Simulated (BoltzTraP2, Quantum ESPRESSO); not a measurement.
# YSb (invented, zincblende type): band edges, effective masses and transport, part 3 of 6

How do electrons and holes move in YSb (invented, zincblende type)? Find the band edges, their curvature and the transport coefficients against doping.

Quantum ESPRESSO 7.5; DFT PBE, scalar-relativistic, plane waves, SSSP efficiency pseudopotentials.

So far, gap on the ground-state mesh (eV): step 2 (a first look on a coarse mesh) 1.60; step 3 (relaxing the structure) 1.47. The relaxed cell has a = 6.950 Å (conventional setting).

### 4. Ground state

The self-consistent density of the unstrained cell, on which its band runs build.

Input file scf.in:

```
&CONTROL
  calculation = 'scf'
  prefix      = 'x'
  outdir      = './tmp'
  pseudo_dir  = './pseudo'
  tprnfor     = .true.
  tstress     = .true.
/
&SYSTEM
  ibrav       = 0
  nat         = 2
  ntyp        = 2
  ecutwfc     = 45.0
  ecutrho     = 360.0
  occupations = 'fixed'
  nbnd        = 15
/
&ELECTRONS
  conv_thr         = 1.0d-12
  mixing_beta      = 0.7
  electron_maxstep = 100
/
ATOMIC_SPECIES
 Y      88.9058  Y.upf
 Sb    121.7600  Sb.upf
CELL_PARAMETERS angstrom
     0.000000000    3.474765682    3.474765682
     3.474765682    0.000000000    3.474765682
     3.474765682    3.474765682    0.000000000
ATOMIC_POSITIONS crystal
 Y      0.000000000   0.000000000   0.000000000
 Sb     0.250000000   0.250000000   0.250000000
K_POINTS automatic
 6 6 6 0 0 0
```

The run is started by

```bash
$ OMP_NUM_THREADS=1 mpirun -n 4 pw.x -nk 4 -in scf.in > scf.out
```

Output:

```text
[banner, memory and clock lines left out]
Program PWSCF v.7.5

     Message from routine setup:
     using ibrav=0 with symmetry is DISCOURAGED, use correct ibrav instead

     G-vector sticks info

     bravais-lattice index     =            0
     lattice parameter (alat)  =       9.2862  a.u.
     unit-cell volume          =     566.2434 (a.u.)^3
     number of atoms/cell      =            2
     number of atomic types    =            2
     number of electrons       =        26.00
     number of Kohn-Sham states=           15
     kinetic-energy cutoff     =      45.0000  Ry
     charge density cutoff     =     360.0000  Ry
     scf convergence threshold =      1.0E-12
     mixing beta               =       0.7000
     number of iterations used =            8  plain     mixing
     Exchange-correlation=  SLA  PW   PBX  PBC
                           (   1   4   3   4   0   0   0)

     celldm(1)=   9.286229  celldm(2)=   0.000000  celldm(3)=   0.000000
     celldm(4)=   0.000000  celldm(5)=   0.000000  celldm(6)=   0.000000

     crystal axes: (cart. coord. in units of alat)
               a(1) = (   0.000000   0.707107   0.707107 )
               a(2) = (   0.707107   0.000000   0.707107 )
               a(3) = (   0.707107   0.707107   0.000000 )

     reciprocal axes: (cart. coord. in units 2 pi/alat)
               b(1) = ( -0.707107  0.707107  0.707107 )
               b(2) = (  0.707107 -0.707107  0.707107 )
               b(3) = (  0.707107  0.707107 -0.707107 )

     PseudoPot. # 1 for Y  read from file:
     ./pseudo/Y.upf
     Pseudo is Ultrasoft + core correction, Zval = 11.0
     Using radial grid of  885 points,  6 beta functions with:
                l(1) =   0
                l(2) =   0
                l(3) =   1
                l(4) =   1
                l(5) =   2
                l(6) =   2
     Q(r) pseudized with  6 coefficients,  rinner =    1.200   1.200   1.200
                                                       1.200   1.200

     PseudoPot. # 2 for Sb read from file:
     ./pseudo/Sb.upf
     Pseudo is Ultrasoft + core correction, Zval = 15.0
     Using radial grid of  891 points,  6 beta functions with:
                l(1) =   0
                l(2) =   0
                l(3) =   1
                l(4) =   1
                l(5) =   2
                l(6) =   2
     Q(r) pseudized with  8 coefficients,  rinner =    1.350   1.350   1.350
                                                       1.350   1.350

     atomic species   valence    mass     pseudopotential
     Y                11.00    88.90580     Y ( 1.00)
     Sb               15.00   121.76000     Sb( 1.00)

     24 Sym. Ops. (no inversion) found

   Cartesian axes

     site n.     atom                  positions (alat units)
         1        Y      tau(   1) = (   0.0000000   0.0000000   0.0000000  )
         2        Sb     tau(   2) = (   0.3535534   0.3535534   0.3535534  )

     number of k points=    16
                       cart. coord. in units 2pi/alat
        k(    1) = (   0.0000000   0.0000000   0.0000000), wk =   0.0092593
        k(    2) = (   0.1178511   0.1178511  -0.1178511), wk =   0.0740741
        k(    3) = (   0.2357023   0.2357023  -0.2357023), wk =   0.0740741
        k(    4) = (  -0.3535534  -0.3535534   0.3535534), wk =   0.0370370
        k(    5) = (   0.2357023   0.0000000  -0.0000000), wk =   0.0555556
        k(    6) = (   0.3535534   0.1178511  -0.1178511), wk =   0.2222222
        k(    7) = (  -0.2357023  -0.4714045   0.4714045), wk =   0.2222222
        k(    8) = (  -0.1178511  -0.3535534   0.3535534), wk =   0.2222222
        k(    9) = (   0.0000000  -0.2357023   0.2357023), wk =   0.1111111
        k(   10) = (   0.4714045   0.0000000  -0.0000000), wk =   0.0555556
        k(   11) = (  -0.1178511  -0.5892557   0.5892557), wk =   0.2222222
        k(   12) = (  -0.0000000  -0.4714045   0.4714045), wk =   0.1111111
        k(   13) = (  -0.7071068   0.0000000   0.0000000), wk =   0.0277778
        k(   14) = (  -0.2357023  -0.4714045   0.7071068), wk =   0.2222222
        k(   15) = (  -0.1178511  -0.3535534   0.5892557), wk =   0.2222222
        k(   16) = (  -0.7071068   0.2357023   0.0000000), wk =   0.1111111

     Dense  grid:    65427 G-vectors     FFT dimensions: (  60,  60,  60)

     Smooth grid:    23049 G-vectors     FFT dimensions: (  40,  40,  40)

     Check: negative core charge=   -0.000004

     Initial potential from superposition of free atoms

     starting charge      24.9955, renormalised to      26.0000

     negative rho (up, down):  4.442E-02 0.000E+00
     Starting wfcs are   22 randomized atomic wfcs

     per-process dynamical memory:    48.9 Mb

     Self-consistent Calculation

     iteration #  1     ecut=    45.00 Ry     beta= 0.70
     Davidson diagonalization with overlap
     ethr =  1.00E-02,  avg # of iterations =  2.0

     negative rho (up, down):  4.196E-02 0.000E+00

     total energy              =    -272.42082950 Ry
     estimated scf accuracy    <       0.42761163 Ry

     iteration #  2     ecut=    45.00 Ry     beta= 0.70
     Davidson diagonalization with overlap
     ethr =  1.64E-03,  avg # of iterations =  2.0

     negative rho (up, down):  4.279E-02 0.000E+00

     total energy              =    -272.53575029 Ry
     estimated scf accuracy    <       0.03489124 Ry

     iteration #  3     ecut=    45.00 Ry     beta= 0.70
     Davidson diagonalization with overlap
     ethr =  1.34E-04,  avg # of iterations =  3.8

     negative rho (up, down):  4.276E-02 0.000E+00

     total energy              =    -272.54298871 Ry
     estimated scf accuracy    <       0.00690778 Ry

     iteration #  4     ecut=    45.00 Ry     beta= 0.70
     Davidson diagonalization with overlap
     ethr =  2.66E-05,  avg # of iterations =  3.1

     negative rho (up, down):  4.259E-02 0.000E+00

     total energy              =    -272.54479393 Ry
     estimated scf accuracy    <       0.00036426 Ry

     iteration #  5     ecut=    45.00 Ry     beta= 0.70
     Davidson diagonalization with overlap
     ethr =  1.40E-06,  avg # of iterations =  4.1

     negative rho (up, down):  4.259E-02 0.000E+00

     total energy              =    -272.54479665 Ry
     estimated scf accuracy    <       0.00011815 Ry

     iteration #  6     ecut=    45.00 Ry     beta= 0.70
     Davidson diagonalization with overlap
     ethr =  4.54E-07,  avg # of iterations =  2.6

     negative rho (up, down):  4.257E-02 0.000E+00

     total energy              =    -272.54480729 Ry
     estimated scf accuracy    <       0.00000804 Ry

     iteration #  7     ecut=    45.00 Ry     beta= 0.70
     Davidson diagonalization with overlap
     ethr =  3.09E-08,  avg # of iterations =  4.8

     negative rho (up, down):  4.256E-02 0.000E+00

     total energy              =    -272.54481264 Ry
     estimated scf accuracy    <       0.00000734 Ry

     iteration #  8     ecut=    45.00 Ry     beta= 0.70
     Davidson diagonalization with overlap
     ethr =  2.82E-08,  avg # of iterations =  2.0

     negative rho (up, down):  4.255E-02 0.000E+00

     total energy              =    -272.54481268 Ry
     estimated scf accuracy    <       0.00000125 Ry

     iteration #  9     ecut=    45.00 Ry     beta= 0.70
     Davidson diagonalization with overlap
     ethr =  4.82E-09,  avg # of iterations =  3.9

     negative rho (up, down):  4.255E-02 0.000E+00

     total energy              =    -272.54481300 Ry
     estimated scf accuracy    <          3.3E-09 Ry

     iteration # 10     ecut=    45.00 Ry     beta= 0.70
     Davidson diagonalization with overlap
     ethr =  1.27E-11,  avg # of iterations =  6.3

     negative rho (up, down):  4.255E-02 0.000E+00

     total energy              =    -272.54481299 Ry
     estimated scf accuracy    <       0.00000007 Ry

     iteration # 11     ecut=    45.00 Ry     beta= 0.70
     Davidson diagonalization with overlap
     ethr =  1.27E-11,  avg # of iterations =  5.1

     negative rho (up, down):  4.255E-02 0.000E+00

     total energy              =    -272.54481300 Ry
     estimated scf accuracy    <          2.3E-09 Ry

     iteration # 12     ecut=    45.00 Ry     beta= 0.70
     Davidson diagonalization with overlap
     ethr =  8.89E-12,  avg # of iterations =  3.2

     negative rho (up, down):  4.255E-02 0.000E+00

     total energy              =    -272.54481300 Ry
     estimated scf accuracy    <          4.6E-11 Ry

     iteration # 13     ecut=    45.00 Ry     beta= 0.70
     Davidson diagonalization with overlap
     ethr =  1.75E-13,  avg # of iterations =  3.1

     negative rho (up, down):  4.255E-02 0.000E+00

     total energy              =    -272.54481300 Ry
     estimated scf accuracy    <          6.4E-12 Ry

     iteration # 14     ecut=    45.00 Ry     beta= 0.70
     Davidson diagonalization with overlap
     ethr =  1.00E-13,  avg # of iterations =  2.9

     negative rho (up, down):  4.255E-02 0.000E+00

     total energy              =    -272.54481300 Ry
     estimated scf accuracy    <          4.0E-12 Ry

     iteration # 15     ecut=    45.00 Ry     beta= 0.70
     Davidson diagonalization with overlap
     ethr =  1.00E-13,  avg # of iterations =  1.8

     negative rho (up, down):  4.255E-02 0.000E+00

     End of self-consistent calculation

          k = 0.0000 0.0000 0.0000 (  2891 PWs)   bands (ev):

   -37.1504 -21.4864 -21.4864 -21.4864 -21.4623 -21.4623 -17.1022 -17.1022
   -17.1022  -2.6496   4.7351   4.7351   4.7351   8.0042   8.0561

          k = 0.1179 0.1179-0.1179 (  2860 PWs)   bands (ev):

   -37.1502 -21.4858 -21.4858 -21.4842 -21.4622 -21.4622 -17.1126 -17.1039
   -17.1039  -2.5254   4.3223   4.8026   4.8026   7.9182   7.9182

          k = 0.2357 0.2357-0.2357 (  2899 PWs)   bands (ev):

   -37.1499 -21.4848 -21.4848 -21.4799 -21.4623 -21.4623 -17.1335 -17.1075
   -17.1075  -2.2610   3.7797   4.9162   4.9162   7.9868   7.9868

          k =-0.3536-0.3536 0.3536 (  2884 PWs)   bands (ev):

   -37.1497 -21.4842 -21.4842 -21.4776 -21.4623 -21.4623 -17.1439 -17.1092
   -17.1092  -2.1195   3.5834   4.9585   4.9585   8.0422   8.2408

          k = 0.2357 0.0000-0.0000 (  2874 PWs)   bands (ev):

   -37.1502 -21.4853 -21.4853 -21.4842 -21.4625 -21.4621 -17.1127 -17.1062
   -17.1062  -2.4838   4.2249   4.8289   4.8289   7.5800   8.1358

          k = 0.3536 0.1179-0.1179 (  2884 PWs)   bands (ev):

   -37.1499 -21.4844 -21.4842 -21.4807 -21.4626 -21.4620 -17.1285 -17.1100
   -17.1099  -2.2644   3.8504   4.8603   4.9463   7.4259   8.2479

          k =-0.2357-0.4714 0.4714 (  2879 PWs)   bands (ev):

   -37.1496 -21.4836 -21.4836 -21.4776 -21.4625 -21.4621 -17.1413 -17.1141
   -17.1115  -2.0772   3.7200   4.7174   5.0242   7.5805   8.1155

          k =-0.1179-0.3536 0.3536 (  2898 PWs)   bands (ev):

   -37.1497 -21.4842 -21.4836 -21.4783 -21.4624 -21.4623 -17.1382 -17.1150
   -17.1092  -2.1246   3.7955   4.6573   5.0112   7.8275   7.9162

          k = 0.0000-0.2357 0.2357 (  2882 PWs)   bands (ev):

   -37.1500 -21.4852 -21.4846 -21.4817 -21.4624 -21.4622 -17.1235 -17.1102
   -17.1054  -2.3530   4.0154   4.7663   4.9051   7.6835   8.0863

          k = 0.4714 0.0000-0.0000 (  2870 PWs)   bands (ev):

   -37.1497 -21.4831 -21.4831 -21.4796 -21.4629 -21.4617 -17.1336 -17.1143
   -17.1143  -2.1292   3.6207   5.0775   5.0775   6.9279   8.4312

          k =-0.1179-0.5893 0.5893 (  2892 PWs)   bands (ev):

   -37.1495 -21.4826 -21.4825 -21.4775 -21.4630 -21.4618 -17.1408 -17.1192
   -17.1161  -1.9871   3.6138   4.8846   5.1689   6.9038   8.0293

          k =-0.0000-0.4714 0.4714 (  2894 PWs)   bands (ev):

   -37.1495 -21.4831 -21.4826 -21.4770 -21.4626 -21.4621 -17.1400 -17.1227
   -17.1136  -1.9862   3.9963   4.2996   5.1322   7.1004   7.9905

          k =-0.7071 0.0000 0.0000 (  2874 PWs)   bands (ev):

   -37.1494 -21.4821 -21.4821 -21.4773 -21.4632 -21.4616 -17.1440 -17.1184
   -17.1184  -1.9389   3.4276   5.2493   5.2493   6.7178   7.8995

          k =-0.2357-0.4714 0.7071 (  2902 PWs)   bands (ev):

   -37.1496 -21.4836 -21.4831 -21.4783 -21.4627 -21.4620 -17.1367 -17.1178
   -17.1125  -2.0810   3.7906   4.6577   5.0779   7.2843   8.0043

          k =-0.1179-0.3536 0.5893 (  2886 PWs)   bands (ev):

   -37.1495 -21.4831 -21.4826 -21.4770 -21.4626 -21.4621 -17.1405 -17.1209
   -17.1148  -1.9862   3.9695   4.3393   5.1260   7.0761   7.9689

          k =-0.7071 0.2357 0.0000 (  2888 PWs)   bands (ev):

   -37.1494 -21.4826 -21.4822 -21.4768 -21.4629 -21.4619 -17.1416 -17.1208
   -17.1185  -1.9397   3.7626   4.6246   5.1908   6.7783   7.9185

     highest occupied, lowest unoccupied level (ev):     5.2493    6.7178

!    total energy              =    -272.54481300 Ry
     estimated scf accuracy    <          1.1E-13 Ry

     The total energy is the sum of the following terms:
     one-electron contribution =    -147.26043184 Ry
     hartree contribution      =      81.62974031 Ry
     xc contribution           =     -65.96826866 Ry
     ewald contribution        =    -140.94585281 Ry

     convergence has been achieved in  15 iterations

     negative rho (up, down):  4.255E-02 0.000E+00

     Forces acting on atoms (cartesian axes, Ry/au):

     atom    1 type  1   force =     0.00000000    0.00000000    0.00000000
     atom    2 type  2   force =     0.00000000    0.00000000    0.00000000

     Total force =     0.000000     Total SCF correction =     0.000000

     Computing stress (Cartesian axis) and pressure

     negative rho (up, down):  4.255E-02 0.000E+00
          total   stress  (Ry/bohr**3)                   (kbar)     P=       -1.17
  -0.00000793  -0.00000000  -0.00000000           -1.17       -0.00       -0.00
  -0.00000000  -0.00000793   0.00000000           -0.00       -1.17        0.00
  -0.00000000   0.00000000  -0.00000793           -0.00        0.00       -1.17

     XML data file, charge density, pseudopotentials, collected wavefunctions
```

It took 12 s on 4 MPI ranks of Arm Neoverse V1, shared host; peak memory 0.13 GiB.

At this level the gap is 1.47 eV on the k-mesh of the self-consistent run, which can miss the band edges.

(Continued in part 4 of 6.)

[Launcher and loader lines and one remark on files are left out of these logs.]

[Logs are printed without paths, hosts, clocks, repeated set-up lines and the standing remarks that a program may print on its own settings, such as how far it seeks lower states.]

[Hosts, paths, dates, database ids (printed as entryN), source tags and the programs' standing remarks are cut or masked in the printed files.]
